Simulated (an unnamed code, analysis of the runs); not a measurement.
# From contact to tunnelling in a linear Bi chain, part 2 of 3

Wanted: the passage from contact to tunnelling in a linear Bi chain.

unnamed code; DFT PBEsol, plane waves, PAW; relaxation of a chain's period (the session's first sound run).

So far, conductance of the junction (G₀): step 4 (the open system, stretch of the bond -0.2 Å) 2.93; step 5 (stretch of the bond 0.3 Å) 2.79.

### 7. Transmission, stretch of the bond 0.7 Å

This step: DFT PBEsol, plane waves, PAW; transmission of a junction in a chain (unnamed code).

The bond is now opened by 0.7 Å, the other bonds kept.

The cell differs from the one that the last finished run ended in (c 34.136 → 34.536 Å).

Contents of input.yaml:

```yaml
crystal:
  lattice:
    - [7.5, 0.0, 0.0]
    - [0.0, 7.5, 0.0]
    - [0.0, 0.0, 34.5358220959]
  atoms:
    - { symbol: Bi, position: [0.5, 0.5, 0.0] }
    - { symbol: Bi, position: [0.5, 0.5, 0.081644266] }
    - { symbol: Bi, position: [0.5, 0.5, 0.163288532] }
    - { symbol: Bi, position: [0.5, 0.5, 0.244932798] }
    - { symbol: Bi, position: [0.5, 0.5, 0.326577063] }
    - { symbol: Bi, position: [0.5, 0.5, 0.408221329] }
    - { symbol: Bi, position: [0.5, 0.5, 0.510134405] }
    - { symbol: Bi, position: [0.5, 0.5, 0.591778671] }
    - { symbol: Bi, position: [0.5, 0.5, 0.673422937] }
    - { symbol: Bi, position: [0.5, 0.5, 0.755067202] }
    - { symbol: Bi, position: [0.5, 0.5, 0.836711468] }
    - { symbol: Bi, position: [0.5, 0.5, 0.918355734] }
kpoints:
  mp_grid: { grid: [1, 1, 4] }
scf:
  occupations: { method: fermi_dirac, width: 0.05 }
hamiltonian:
  xc: pbesol
output:
  transmission:
    e_range: [-2, 2]
    de: 0.035
    kmesh: [1, 1]
    reduced_basis: true
    leads: [[11, 0]]
  dos: { projected: true, e_range: [-4, 3] }
  write_potential: true
  write_density: true
  volumetric_format: npy
```

Command:

```bash
> dft run input.yaml --threads 4 --pin off --max-ram 8192MiB --backend cpu --events-out ev --progress --plain --runs-dir out
```

The job ended after 40 s (4 threads of Arm Neoverse V2, shared host; peak memory 3.2 GiB).

Transmission, one spin against energy, zero at the Fermi level:

energy (eV), transmission, one spin and a bar from the least value:
```
   -2.000       0.67 
   -1.895       0.68 
   -1.790       0.69 
   -1.685       0.70 #
   -1.615       0.70 #
   -1.510       0.81 ###
   -1.405       0.93 ######
   -1.300       1.03 ########
   -1.195       1.14 ##########
   -1.090       1.25 #############
   -0.985       1.34 ###############
   -0.915       1.39 ################
   -0.810       1.43 #################
   -0.705       1.47 ##################
   -0.600       1.51 ###################
   -0.495       1.58 ####################
   -0.390       1.66 ######################
   -0.285       1.76 ########################
   -0.215       1.82 ##########################
   -0.110       1.91 ############################
   -0.005       1.97 #############################
    0.100       2.00 ##############################
    0.170       2.01 ##############################
    0.205       2.00 ##############################
    0.310       1.98 ##############################
    0.415       1.95 #############################
    0.485       1.93 ############################
    0.590       1.91 ############################
    0.695       1.89 ###########################
    0.800       1.88 ###########################
    0.905       1.88 ###########################
    1.010       1.88 ###########################
    1.115       1.88 ###########################
    1.185       1.87 ###########################
    1.290       1.84 ##########################
    1.395       1.79 #########################
    1.500       1.72 ########################
    1.605       1.63 ######################
    1.710       1.51 ###################
    1.815       1.35 ###############
    1.885       1.19 ############
```

The conductance is 1.97 G₀, with 3 channels a spin open in the lead. The conductance is 0.71 times that of the last run that gave one. The lead's Hamiltonian steps by 23.8 meV, which the program lets pass, though it counts in the error estimate.

### 8. Transmission between the leads, stretch of the bond 1.2 Å

The bond is now opened by 1.2 Å, the other bonds kept.

The cell differs from the one that the last finished run ended in (c 34.536 → 35.036 Å).

input.yaml, the sections that differ from step 7:

```yaml
crystal:
  lattice:
    - [7.5, 0.0, 0.0]
    - [0.0, 7.5, 0.0]
    - [0.0, 0.0, 35.0358220959]
  atoms:
    - { symbol: Bi, position: [0.5, 0.5, 0.0] }
    - { symbol: Bi, position: [0.5, 0.5, 0.080479112] }
    - { symbol: Bi, position: [0.5, 0.5, 0.160958223] }
    - { symbol: Bi, position: [0.5, 0.5, 0.241437335] }
    - { symbol: Bi, position: [0.5, 0.5, 0.321916447] }
    - { symbol: Bi, position: [0.5, 0.5, 0.402395559] }
    - { symbol: Bi, position: [0.5, 0.5, 0.51712533] }
    - { symbol: Bi, position: [0.5, 0.5, 0.597604441] }
    - { symbol: Bi, position: [0.5, 0.5, 0.678083553] }
    - { symbol: Bi, position: [0.5, 0.5, 0.758562665] }
    - { symbol: Bi, position: [0.5, 0.5, 0.839041777] }
    - { symbol: Bi, position: [0.5, 0.5, 0.919520888] }
# kpoints, scf, hamiltonian, output: as in step 7
```

Elapsed: 43 s, on 4 threads; peak memory 3.2 GiB; 2.6 min of CPU time.

Transmission, one spin against energy, zero at the Fermi level:

```csv
energy (eV),"transmission, one spin"
-2.000,0.292
-1.790,0.316
-1.615,0.335
-1.405,0.399
-1.195,0.468
-0.985,0.549
-0.810,0.596
-0.600,0.643
-0.390,0.722
-0.215,0.818
-0.005,0.930
0.205,0.971
0.415,0.953
0.590,0.936
0.800,0.937
1.010,0.954
1.185,0.958
1.395,0.927
1.605,0.856
1.815,0.755
```

The conductance is 0.930 G₀, with 3 channels a spin open in the lead. The conductance is 0.47 times that of the last run that gave one. The lead's Hamiltonian steps by 28.0 meV, which the program calls too much for a lead.

### 9. Transmission, stretch of the bond 1.8 Å

The bond is now opened by 1.8 Å, the other bonds kept.

The cell differs from the one that the last finished run ended in (c 35.036 → 35.636 Å).

Contents of input.yaml:

```yaml
crystal:
  lattice:
    - [7.5, 0.0, 0.0]
    - [0.0, 7.5, 0.0]
    - [0.0, 0.0, 35.6358220959]
  atoms:
    - { symbol: Bi, position: [0.5, 0.5, 0.0] }
    - { symbol: Bi, position: [0.5, 0.5, 0.079124086] }
    - { symbol: Bi, position: [0.5, 0.5, 0.158248171] }
    - { symbol: Bi, position: [0.5, 0.5, 0.237372257] }
    - { symbol: Bi, position: [0.5, 0.5, 0.316496343] }
    - { symbol: Bi, position: [0.5, 0.5, 0.395620428] }
    - { symbol: Bi, position: [0.5, 0.5, 0.525255486] }
    - { symbol: Bi, position: [0.5, 0.5, 0.604379572] }
    - { symbol: Bi, position: [0.5, 0.5, 0.683503657] }
    - { symbol: Bi, position: [0.5, 0.5, 0.762627743] }
    - { symbol: Bi, position: [0.5, 0.5, 0.841751829] }
    - { symbol: Bi, position: [0.5, 0.5, 0.920875914] }
kpoints:
  mp_grid: { grid: [1, 1, 4] }
scf:
  occupations: { method: fermi_dirac, width: 0.05 }
hamiltonian:
  xc: pbesol
output:
  transmission:
    e_range: [-2, 2]
    de: 0.035
    kmesh: [1, 1]
    reduced_basis: true
    leads: [[11, 0]]
  dos: { projected: true, e_range: [-4, 3] }
  write_potential: true
  write_density: true
  volumetric_format: npy
  elf: true
```

The job ended after 40 s (4 threads; peak memory 3.3 GiB).

Table of transmission, one spin by energy, zero at the Fermi level:

energy (eV), transmission, one spin and a bar from the least value:
```
   -2.000      0.074 
   -1.895      0.079 
   -1.790      0.084 #
   -1.685      0.090 #
   -1.615      0.093 ##
   -1.510      0.101 ###
   -1.405      0.111 ###
   -1.300      0.120 ####
   -1.195      0.131 #####
   -1.090      0.143 ######
   -0.985      0.155 ########
   -0.915      0.162 ########
   -0.810      0.173 #########
   -0.705      0.183 ##########
   -0.600      0.195 ###########
   -0.495      0.208 #############
   -0.390      0.223 ##############
   -0.285      0.242 ################
   -0.215      0.255 #################
   -0.110      0.275 ###################
   -0.005      0.294 #####################
    0.100      0.309 ######################
    0.205      0.318 #######################
    0.310      0.325 #######################
    0.415      0.329 ########################
    0.485      0.332 ########################
    0.590      0.337 #########################
    0.695      0.344 #########################
    0.800      0.352 ##########################
    0.905      0.362 ###########################
    1.010      0.372 ############################
    1.115      0.381 #############################
    1.185      0.386 #############################
    1.290      0.392 ##############################
    1.395      0.394 ##############################
    1.430      0.394 ##############################
    1.500      0.394 ##############################
    1.605      0.392 ##############################
    1.710      0.388 #############################
    1.815      0.382 #############################
    1.885      0.375 ############################
```

The conductance is 0.294 G₀, with 3 channels a spin open in the lead. The conductance is 0.32 times that of the last run that gave one. The lead's Hamiltonian steps by 20.8 meV, which the program lets pass, though it counts in the error estimate.

### 10. Landauer integrals

This step: Landauer integrals over the computed T(E), interpolated linearly between its energies (analysis of the runs above).

Numbers from this step:

```yaml
conductance_at_300_k_interpolated_from_t_e: 0.2944 G₀
thermopower_at_300_k: -3.912 μV/K
lorenz_number_over_l0: 0.9945
```

T(E) held rigid; rough near sharp steps of T(E). The conductance at 300 K by shift of the leads' level:

shift of the leads' level (eV), conductance at 300 K (G₀) and a bar from the least value:
```
     -1.6      0.094 
     -1.4      0.111 ##
     -1.2      0.130 ####
     -1.0      0.153 ######
     -0.8      0.174 ########
     -0.6      0.195 ##########
     -0.4      0.222 #############
     -0.2      0.258 ################
      0.0      0.294 ####################
      0.2      0.318 ######################
      0.4      0.328 #######################
      0.6      0.338 ########################
      0.8      0.352 ##########################
      1.0      0.371 ############################
      1.2      0.387 #############################
      1.4      0.394 ##############################
      1.6      0.392 ##############################
```

T(E) held rigid; rough near sharp steps of T(E). Table of thermopower at 300 K by shift of the leads' level:

shift of the leads' level (eV), thermopower at 300 K (μV/K) and a bar from the least value:
```
    -1.65      -4.42 #######
    -1.55      -5.89 
    -1.40      -5.91 
    -1.30      -5.76 #
    -1.20      -5.95 
    -1.10      -5.89 
    -0.95      -5.03 ####
    -0.85      -4.40 #######
    -0.75      -4.11 ########
    -0.65      -4.20 ########
    -0.50      -4.79 #####
    -0.40      -5.25 ###
    -0.30      -5.54 ##
    -0.15      -5.24 ###
    -0.05      -4.45 #######
     0.05      -3.34 ############
     0.15      -2.23 #################
     0.30      -1.14 ######################
     0.40      -0.92 #######################
     0.50      -1.01 ######################
     0.65      -1.41 #####################
     0.75      -1.68 ###################
     0.85      -1.87 ###################
     0.95      -1.89 ##################
     1.10      -1.58 ####################
     1.20      -1.16 ######################
     1.30      -0.65 ########################
     1.40      -0.17 ##########################
     1.55       0.37 #############################
     1.65       0.65 ##############################
```

The two levels move by half the bias each and T(E) is held rigid. Table of current from the zero-bias T(E) by bias:

```csv
bias (V),current from the zero-bias T(E) (μA)
0.000,0
0.100,2.28
0.200,4.55
0.300,6.81
0.400,9.05
0.500,11.3
0.600,13.5
0.700,15.6
0.800,17.8
0.900,19.9
1.000,22.0
1.100,24.1
1.200,26.1
1.300,28.2
1.400,30.3
1.500,32.3
1.600,34.3
1.700,36.4
1.800,38.4
1.900,40.4
2.000,42.5
```

The thermopower is -3.91 μV/K. The Lorenz ratio is 0.99, where the Wiedemann-Franz law gives 1. Moving the level by up to 0.1 eV either way gives -4.9 to -2.8 μV/K.

### 11. Transmission between the leads, stretch of the bond 2.5 Å

This step: DFT PBEsol, plane waves, PAW; transmission of a junction in a chain (unnamed code).

The bond is now opened by 2.5 Å, the other bonds kept.

The cell differs from the one that the last finished run ended in (c 35.636 → 36.336 Å).

Contents of input.yaml:

```yaml
crystal:
  lattice:
    - [7.5, 0.0, 0.0]
    - [0.0, 7.5, 0.0]
    - [0.0, 0.0, 36.3358220959]
  atoms:
    - { symbol: Bi, position: [0.5, 0.5, 0.0] }
    - { symbol: Bi, position: [0.5, 0.5, 0.077599781] }
    - { symbol: Bi, position: [0.5, 0.5, 0.155199562] }
    - { symbol: Bi, position: [0.5, 0.5, 0.232799343] }
    - { symbol: Bi, position: [0.5, 0.5, 0.310399124] }
    - { symbol: Bi, position: [0.5, 0.5, 0.387998906] }
    - { symbol: Bi, position: [0.5, 0.5, 0.534401313] }
    - { symbol: Bi, position: [0.5, 0.5, 0.612001094] }
    - { symbol: Bi, position: [0.5, 0.5, 0.689600876] }
    - { symbol: Bi, position: [0.5, 0.5, 0.767200657] }
    - { symbol: Bi, position: [0.5, 0.5, 0.844800438] }
    - { symbol: Bi, position: [0.5, 0.5, 0.922400219] }
kpoints:
  mp_grid: { grid: [1, 1, 4] }
scf:
  occupations: { method: fermi_dirac, width: 0.05 }
hamiltonian:
  xc: pbesol
output:
  transmission:
    e_range: [-2, 2]
    de: 0.035
    kmesh: [1, 1]
    reduced_basis: true
    leads: [[11, 0]]
  dos: { projected: true, e_range: [-4, 3] }
  write_potential: true
  write_density: true
  volumetric_format: npy
```

Run time: 36 s. Hardware: 4 threads; peak memory 3.4 GiB; 2.2 min of CPU time.

The conductance is 0.0657 G₀, with 3 channels a spin open in the lead. The conductance is 0.22 times that of the last run that gave one. The lead's Hamiltonian steps by 13.9 meV, which the program lets pass, though it counts in the error estimate.

### 12. The open system, stretch of the bond 3.3 Å

The bond is now opened by 3.3 Å, the other bonds kept.

The cell differs from the one that the last finished run ended in (c 36.336 → 37.136 Å).

input.yaml, the sections that differ from step 11:

```yaml
crystal:
  lattice:
    - [7.5, 0.0, 0.0]
    - [0.0, 7.5, 0.0]
    - [0.0, 0.0, 37.1358220959]
  atoms:
    - { symbol: Bi, position: [0.5, 0.5, 0.0] }
    - { symbol: Bi, position: [0.5, 0.5, 0.075928085] }
    - { symbol: Bi, position: [0.5, 0.5, 0.151856169] }
    - { symbol: Bi, position: [0.5, 0.5, 0.227784254] }
    - { symbol: Bi, position: [0.5, 0.5, 0.303712338] }
    - { symbol: Bi, position: [0.5, 0.5, 0.379640423] }
    - { symbol: Bi, position: [0.5, 0.5, 0.544431492] }
    - { symbol: Bi, position: [0.5, 0.5, 0.620359577] }
    - { symbol: Bi, position: [0.5, 0.5, 0.696287662] }
    - { symbol: Bi, position: [0.5, 0.5, 0.772215746] }
    - { symbol: Bi, position: [0.5, 0.5, 0.848143831] }
    - { symbol: Bi, position: [0.5, 0.5, 0.924071915] }
# kpoints, scf, hamiltonian, output: as in step 11
```

The job ended after 36 s (4 threads; peak memory 3.4 GiB).

The conductance is 0.0110 G₀, with 3 channels a spin open in the lead. The conductance is 0.17 times that of the last run that gave one. The lead's Hamiltonian steps by 11.7 meV, which the program lets pass, though it counts in the error estimate.

### 13. The open system, stretch of the bond 4.2 Å

The bond is now opened by 4.2 Å, the other bonds kept.

The cell differs from the one that the last finished run ended in (c 37.136 → 38.036 Å).

input.yaml, the sections that differ from step 12:

```yaml
crystal:
  lattice:
    - [7.5, 0.0, 0.0]
    - [0.0, 7.5, 0.0]
    - [0.0, 0.0, 38.0358220959]
  atoms:
    - { symbol: Bi, position: [0.5, 0.5, 0.0] }
    - { symbol: Bi, position: [0.5, 0.5, 0.074131481] }
    - { symbol: Bi, position: [0.5, 0.5, 0.148262963] }
    - { symbol: Bi, position: [0.5, 0.5, 0.222394444] }
    - { symbol: Bi, position: [0.5, 0.5, 0.296525926] }
    - { symbol: Bi, position: [0.5, 0.5, 0.370657407] }
    - { symbol: Bi, position: [0.5, 0.5, 0.555211111] }
    - { symbol: Bi, position: [0.5, 0.5, 0.629342593] }
    - { symbol: Bi, position: [0.5, 0.5, 0.703474074] }
    - { symbol: Bi, position: [0.5, 0.5, 0.777605556] }
    - { symbol: Bi, position: [0.5, 0.5, 0.851737037] }
    - { symbol: Bi, position: [0.5, 0.5, 0.925868519] }
# kpoints, scf, hamiltonian, output: as in step 12
```

It took 41 s on 4 threads; peak memory 3.5 GiB.

The conductance is 0.00151 G₀, with 3 channels a spin open in the lead. The conductance is 0.14 times that of the last run that gave one. The lead's Hamiltonian steps by 11.4 meV, which the program lets pass, though it counts in the error estimate. The largest term of the program's error estimate is 6 %.

### 14. Side by side

Times are for 4 threads of Arm Neoverse V2, shared host. The runs compared:

```csv
no.,stretch of the bond (Å),conductance at 300 K (G₀),time,memory (GiB)
1,-0.2,2.929,33 s,3.1
2,0.3,2.789,35 s,3.2
3,0.7,1.971,40 s,3.2
4,1.2,0.9297,43 s,3.2
5,1.8,0.2944,40 s,3.3
6,2.5,0.06565,36 s,3.4
7,3.3,0.01102,36 s,3.4
8,4.2,0.001514,41 s,3.5
```

(Continued in part 3 of 3.)

[Logs are printed without paths, hosts, clocks, repeated set-up lines and the standing remarks that a program may print on its own settings, such as how far it seeks lower states.]

[Hosts, paths, dates, database ids (printed as entryN), source tags and the programs' standing remarks are cut or masked in the printed files.]
